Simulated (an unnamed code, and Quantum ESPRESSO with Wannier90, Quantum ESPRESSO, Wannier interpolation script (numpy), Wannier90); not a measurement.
# Do two codes agree on the Hall response of 1T TaSe2 monolayer?

Aim: run one cell of 1T TaSe2 monolayer through two programs and see how far the Hall conductivities agree, and at what cost.

Calculated with the unnamed code, and Quantum ESPRESSO with Wannier90; PBE, plane waves, spinors with spin–orbit coupling; Wannier interpolation.

## 1. The starting structure

The cell holds 3 atoms: 1 Ta and 2 Se. Cell: a = 3.979 Å, b = 3.979 Å, c = 16.350 Å, α = 90.0°, β = 90.0°, γ = 120.0°. own sheet built from covalent radii, 13 A of vacuum; start for a relaxation. Vacuum lies along c.

Coordinates:

```cif
data_structure
_symmetry_space_group_name_H-M 'P 1'
_symmetry_Int_Tables_number 1
_cell_length_a 3.9788
_cell_length_b 3.9788
_cell_length_c 16.3500
_cell_angle_alpha 90.000
_cell_angle_beta 90.000
_cell_angle_gamma 120.000
_cell_volume 224.16
loop_
_atom_site_label
_atom_site_type_symbol
_atom_site_fract_x
_atom_site_fract_y
_atom_site_fract_z
_atom_site_occupancy
Ta1 Ta 0.00000 0.00000 0.50000 1
Se2 Se 0.33333 0.66667 0.60234 1
Se3 Se 0.66667 0.33333 0.39766 1
```

 

## 2. Coarse relaxation

The built sheet is only a guess, so atoms and in-plane cell are relaxed first, cheaply: no spin–orbit coupling and a coarse mesh. The height of the cell is held.

input.yaml

```yaml
crystal:
  lattice:
    - [3.9788, 0.0, 0.0]
    - [-1.9894, 3.445742, 0.0]
    - [0.0, 0.0, 16.35]
  atoms:
    - { symbol: Ta, position: [0.0, 0.0, 0.5] }
    - { symbol: Se, position: [0.33333333, 0.66666667, 0.60234399] }
    - { symbol: Se, position: [0.66666667, 0.33333333, 0.39765601] }
kpoints:
  mp_grid: { grid: [5, 5, 1] }
scf:
  occupations: { method: fermi_dirac, width: 0.05 }
  max_iter: 100
  lower_state_search: "off"
hamiltonian:
  xc: pbe
  pseudopotentials: { kind: paw, paw: { folder: soft_1 } }
relax:
  adjacent_minimum: "off"
  f_tol: 0.05
  max_steps: 40
  cell: { fix: [c, alpha, beta] }
```

Run with:

```
$ dft run input.yaml --threads 4 --pin off --max-ram 10240MiB --backend cpu --events-out ev --progress --plain --runs-dir out
```

Numbers of over 12 decimals in the logs are rounded to 6 here.

Log:

```text
Engine: dft, aarch64-unknown-linux-gnu
Pseudopotentials: kind: paw
Pseudopotential: Ta, paw, valence charge 13, recommended cutoff 420 eV (normal), soft_1/Ta.paw
Pseudopotential: Se, paw, valence charge 16, recommended cutoff 420 eV (normal), soft_1/Se.paw
Functional definition: PBE
  parameter kappa = 0.804
  parameter beta = 0.066725
  exchange = pbe_x(kappa = kappa, mu = beta*pi^2/3)
[...]
F+E_penalty+E_count = -20873.81044321 eV   max|allowed force component| = 1.650e-2 eV/Å   (the final SCF, on the basis selected at the relaxed cell)
  cell:  # Å, volume = 175.3090 Å³
    - [3.518665, 0, 0]
    - [-1.759332, 3.047253, 0]
    - [0, 0, 16.35]
  atoms:
    - { symbol: Ta, position: [0, 0, 0.5] }
    - { symbol: Se, position: [0.333333, 0.666667, 0.600285] }
    - { symbol: Se, position: [0.666667, 0.333333, 0.399715] }
[key lines of the parts left out:]
SCF converged after 6 iterations
Free energy (F): -20873.810443 eV
Fermi energy:    1.486498 eV
P = ⅓ Tr σ = 0.0060 GPa (0.060 kbar)
```

Elapsed: 3.2 s, on 4 threads of Arm Neoverse V2, shared host; peak memory 0.49 GiB; 10 s of CPU time.

Step by step:

```
step  energy less that of the first step (eV)  largest force component (eV/Å)  pressure (GPa)  volume (Å³)
   1                                   0.0000                          1.9936           -6.03       224.16
   2                                  -0.8159                          0.0143           -2.62       212.34
   3                                  -1.2108                          0.4311           -0.71       191.69
   4                                  -1.3359                          0.1708           -0.01       171.99
   5                                  -1.3448                          0.0173            0.01       175.31
  6*                                  -1.3435                          0.0165            0.01       175.31
```

Relaxation steps marked * repeat the geometry before them on a plane-wave basis chosen anew for their cell, so energy and pressure can jump there.

Forces are held to the 12 operations that the run works with; a distortion that breaks them can't arise in this run.

```
cell as run  before  after   change
      a (Å)   3.979  3.519  -11.6 %
      b (Å)   3.979  3.519  -11.6 %
```

The atoms that moved most (Å, along periodic axes as changes of fractional coordinates times the final cell, across vacuum about the mean position):

```
atom     dx     dy      dz  length
 Se3  0.000  0.000   0.034   0.034
 Se2  0.000  0.000  -0.034   0.034
```

The relaxed structure:

```xyz
3
Lattice="3.5187 0.0000 0.0000 -1.7593 3.0473 0.0000 0.0000 0.0000 16.3500" Properties=species:S:1:pos:R:3
Ta    0.0000    0.0000    8.1750
Se    0.0000    2.0315    9.8147
Se    1.7593    1.0158    6.5353
```

## 3. Relaxation

A finer mesh and a tighter force limit finish the relaxation; a new start also renews the basis for the changed cell.

input.yaml, the sections that differ from step 2:

```yaml
crystal:
  lattice:
    - [3.5186647294, 0.0, 0.0]
    - [-1.7593323647, 3.0472530431, 0.0]
    - [0.0, 0.0, 16.35]
  atoms:
    - { symbol: Ta, position: [0.0, 0.0, 0.5] }
    - { symbol: Se, position: [0.3333333333, 0.6666666667, 0.6002850619] }
    - { symbol: Se, position: [0.6666666667, 0.3333333333, 0.3997149381] }
kpoints:
  mp_grid: { grid: [8, 8, 1] }
relax:
  adjacent_minimum: "off"
  f_tol: 0.01
  max_steps: 60
  cell: { fix: [c, alpha, beta] }
# scf, hamiltonian: as in step 2
```

Log:

```text
[...]
Crystal: 3 atoms, lattice volume = 175.309 Å³
Basis set: ecut = 420 eV, 3421 PW (Γ), exchange–correlation on 48×48×240 points (8 copies of the dense FFT grid, shifted against one another)
Bands: 27, of which v1, the nominal top of the filled ones, is band 23 counted from 1 (22 counted from 0)
Symmetry: 12 space group operations
[...]
k-points: 10 of 64
[...]
0.000000      -0.000000      -0.019958
  P = ⅓ Tr σ = -0.0314 GPa (-0.314 kbar)
--- Relaxed structure (3 steps of the walk, 2 accepted, 1 SCFs on fresh bases) ---
[...]
cell:  # Å, volume = 174.0039 Å³
    - [3.505543, 0, 0]
    - [-1.752772, 3.035889, 0]
    - [0, 0, 16.35]
  atoms:
    - { symbol: Ta, position: [0, 0, 0.5] }
    - { symbol: Se, position: [0.333333, 0.666667, 0.601055] }
    - { symbol: Se, position: [0.666667, 0.333333, 0.398945] }
[key lines of the parts left out:]
SCF converged after 4 iterations
Free energy (F): -20873.770661 eV
Fermi energy:    1.419515 eV
```

It took 2.5 s on 4 threads; peak memory 0.47 GiB.

Relaxation path:

```
step  energy less that of the first step (eV)  largest force component (eV/Å)  pressure (GPa)  volume (Å³)
   1                                   0.0000                          0.0823            0.00       175.31
   2                                   0.0010                          0.1702           -0.25       172.87
   3                                  -0.0016                          0.0066           -0.03       174.00
  4*                                  -0.0016                          0.0065           -0.03       174.00
```

Relaxation steps marked * repeat the geometry before them on a plane-wave basis chosen anew for their cell, so energy and pressure can jump there. Relaxation step 2 was tried and not accepted.

The run keeps the 12 symmetry operations that it works with, so distortions that break them were not tested.

```
cell as run  before  after  change
      a (Å)   3.519  3.506  -0.4 %
      b (Å)   3.519  3.506  -0.4 %
```

The atoms that moved most (Å, along periodic axes as changes of fractional coordinates times the final cell, across vacuum about the mean position):

```
atom     dx     dy      dz  length
 Se3  0.000  0.000  -0.013   0.013
 Se2  0.000  0.000   0.013   0.013
```

Final coordinates:

```xyz
3
Lattice="3.5055 0.0000 0.0000 -1.7528 3.0359 0.0000 0.0000 0.0000 16.3500" Properties=species:S:1:pos:R:3
Ta    0.0000    0.0000    8.1750
Se    0.0000    2.0239    9.8272
Se    1.7528    1.0120    6.5228
```

The relaxations use PAW potentials, the runs below norm-conserving ones.

## 4. The state with spin–orbit coupling, the unnamed code

Without spin–orbit coupling the spin Hall conductivity of a non-magnetic crystal vanishes, so the run uses two-component states. It also sets the energy scale for the windows of the Wannier step. A path through the zone is solved too, as a test for the model.

input.yaml

```yaml
crystal:
  lattice:
    - [3.5055430793, 0.0, 0.0]
    - [-1.7527715397, 3.0358893608, 0.0]
    - [0.0, 0.0, 16.35]
  atoms:
    - { symbol: Ta, position: [0.0, 0.0, 0.5] }
    - { symbol: Se, position: [0.3333333333, 0.6666666667, 0.601054561] }
    - { symbol: Se, position: [0.6666666667, 0.3333333333, 0.398945439] }
kpoints:
  mp_grid: { grid: [7, 7, 1] }
  band_path:
    path:
      - [0.0, 0.0, 0.0]
      - [0.5, 0.0, 0.0]
      - [0.3333333333, 0.3333333333, 0.0]
      - [0.0, 0.0, 0.0]
    npoints: 15
scf:
  occupations: { method: fermi_dirac, width: 0.05 }
  n_extra_bands: 13
  max_iter: 120
  lower_state_search: "off"
hamiltonian:
  xc: pbe
  pseudopotentials: { kind: nc_fr }
magnetization:
  noncollinear: true
  spin_orbit: true
basis:
  ecutwfc: 940.0
output:
  write_bands: true
  eigenvalues: true
checkpoint:
  write: ck
```

Log:

```text
Warning: basis.ecutwfc = 940 eV is below the records' recommended 1170.089609 eV, and the density's cutoff is lower with it unless basis.ecutrho_ratio is high enough to keep the records' density cutoff: compare with a run at a higher cutoff
[...]
k-point 0: bands = [... 41 lower, 1.3691, 1.6866, 1.6866, 1.7315, 1.7315, 1.8993, 1.8993, 2.1116, ... 9 higher]
  k-point 1: bands = [... 41 lower, -0.1132, 0.6535, 0.6535, 1.6767, 1.6767, 2.6372, 2.6372, 2.8761, ... 9 higher]
  k-point 2: bands = [... 41 lower, -0.4580, 0.1675, 0.1675, 1.0652, 1.0652, 3.2255, 3.2255, 3.4886, ... 9 higher]
  k-point 7: bands = [... 41 lower, -1.6582, -1.2578, -1.2578, 2.6604, 2.6604, 2.8996, 2.8996, 3.8519, ... 9 higher]
[key lines of the parts left out:]
SCF converged after 7 iterations
Magnetization: |M| = 0.0000 μB,  M = (+0.0000, +0.0000, +0.0000) μB
Free energy (F): -8374.013771 eV
Fermi energy:    1.740378 eV
```

It took 51 s on 4 threads; peak memory 2.4 GiB; 3.3 min of CPU time.

Numbers from this step:

```yaml
fermi_energy: 1.740 eV
```

The run, held to time reversal, converged; its Fermi energy lies at 1.74 eV on this program's zero.

The cutoff lies under the one recommended for these potentials, to save time; total energies need not be converged at it.

## 5. Topological invariants

The run restarts from the converged density, follows the filled states over planes of the zone, and reads parities where the symmetry of the state allows it.

input.yaml, the sections that differ from step 4:

```yaml
kpoints:
  mp_grid: { grid: [7, 7, 1] }
checkpoint:
  read: ck
output:
  topological_invariants: true
# crystal, scf, hamiltonian, magnetization, basis: as in step 4
```

Log:

```text
[...]
Crystal: 3 atoms, lattice volume = 174.004 Å³
Basis set: ecut = 940 eV, 11379 PW (Γ)
Bands: 58, of which v1, the nominal top of the filled ones, is band 45 counted from 1 (44 counted from 0)
Symmetry: 12 space group operations + 12 with time reversal
[...]
k-points: 8 of 49
[...]
smallest gap kept 0 eV, known to 2.4e-4 eV, at k = (0.4286, 0.4286, 0.0000) in reciprocal vectors, cells: 16
  smallest direct gap kept (no minimum is searched for): 0 eV, known to 2.4e-4 eV, at k = (0.0000, 0.0000, 0.0000) in reciprocal vectors
  plane       ν
  k3 = 0      –   in a cell that reaches it, or an image of one, bands 45 and 46 touch: smallest gap kept 0 eV, known to 2.4e-4 eV, at k = (0.0000, 0.0000, 0.0000) in reciprocal vectors
[key lines of the parts left out:]
Converged-ψ floor refinement (derivative, response, wavefunction or occupation consumer): ⟨swp⟩=7.5  Hψ=2046  notcnv=0
SCF converged after 3 iterations
Magnetization: |M| = 0.0000 μB,  M = (+0.0000, +0.0000, +0.0000) μB
Free energy (F): -8374.013771 eV
Fermi energy:    1.740261 eV
```

Run time: 13 s. Hardware: 4 threads; peak memory 1.8 GiB; 44 s of CPU time.

Planes of the zone:

```
normal   place                         result
    b3  centre  bands touch or are unresolved
```

With an odd number of electrons, Kramers partners tie the last filled band to the next, so the system conducts and no index is defined.

## 6. Wannier functions

The dense sums are done on a tight-binding model made from this coarse mesh. The frozen window covers the Fermi energy, where the model has to be best; the outer window reaches high to give the trial orbitals states to project on.

Trial orbitals: Ta 6s, Ta 5d, Se 4s and Se 4p (28 spinor functions). The windows are counted from the Fermi energy of the run before: outer to 11.0 eV above it, frozen to 3.0 eV.

Changes to input.yaml since step 5:

```diff
@@ -26,3 +26,12 @@
   read: ck
+  post_process_only: true
 output:
-  topological_invariants: true
+  wannier:
+    kmesh: [5, 5, 1]
+    projections:
+      - { species: Ta, l: s, shell: 6 }
+      - { species: Ta, l: d, shell: 5 }
+      - { species: Se, l: s, shell: 4 }
+      - { species: Se, l: p, shell: 4 }
+    seedname: w
+    disentanglement: { window: [-12.99, 12.76], frozen_window: [-12.99, 4.74] }
```

Log:

```text
[...]
Crystal: 3 atoms, lattice volume = 174.004 Å³
Basis set: ecut = 940 eV, 11379 PW (Γ)
Bands: 58, of which v1, the nominal top of the filled ones, is band 45 counted from 1 (44 counted from 0)
Symmetry: 12 space group operations + 12 with time reversal
[...]
k-points: 8 of 49
Projection manifold: j_resolved (fully-relativistic pseudo-atomic orbitals)
[...]
--- Band table (eV; the first three rows and the last of 8) ---
  k-point 0: bands = [... 41 lower, 1.3691, 1.6866, 1.6866, 1.7315, 1.7315, 1.8993, 1.8993, 2.1116, ... 9 higher]
  k-point 1: bands = [... 41 lower, -0.1132, 0.6535, 0.6535, 1.6767, 1.6767, 2.6372, 2.6372, 2.8761, ... 9 higher]
  k-point 2: bands = [... 41 lower, -0.4580, 0.1675, 0.1675, 1.0652, 1.0652, 3.2255, 3.2255, 3.4886, ... 9 higher]
  k-point 7: bands = [... 41 lower, -1.6582, -1.2578, -1.2578, 2.6604, 2.6604, 2.8996, 2.8996, 3.8519, ... 9 higher]
[key lines of the parts left out:]
Magnetization: |M| = 0.0000 μB,  M = (+0.0000, +0.0000, +0.0000) μB
Free energy (F): -8374.013771 eV
Fermi energy:    1.740378 eV
```

Wall time 51 s (4 threads); peak memory 1.8 GiB; 3.3 min of CPU time.

The run warns that some states missed the solver's threshold; the test on the path below shows whether that reached the model.

The run wrote the overlaps, projections and energies for the next step.

(Continued in part 2 of 3.)

[Logs and program files are shortened in this print: banners, set-up blocks, solver, clock and traceback lines can be left out without a mark of their own.]

[Logs are printed without paths, hosts, clocks, repeated set-up lines and the standing remarks that a program may print on its own settings, such as how far it seeks lower states.]

[Hosts, paths, dates, database ids (printed as entryN), source tags and the programs' standing remarks are cut or masked in the printed files.]

[Where a cell is said to come from a database of computed structures, the database is the Materials Project.]

[Lattice constants of own cells that a recipe calls measured were typed without a cited source.]

[This study's Quantum ESPRESSO runs used version 7.5.]
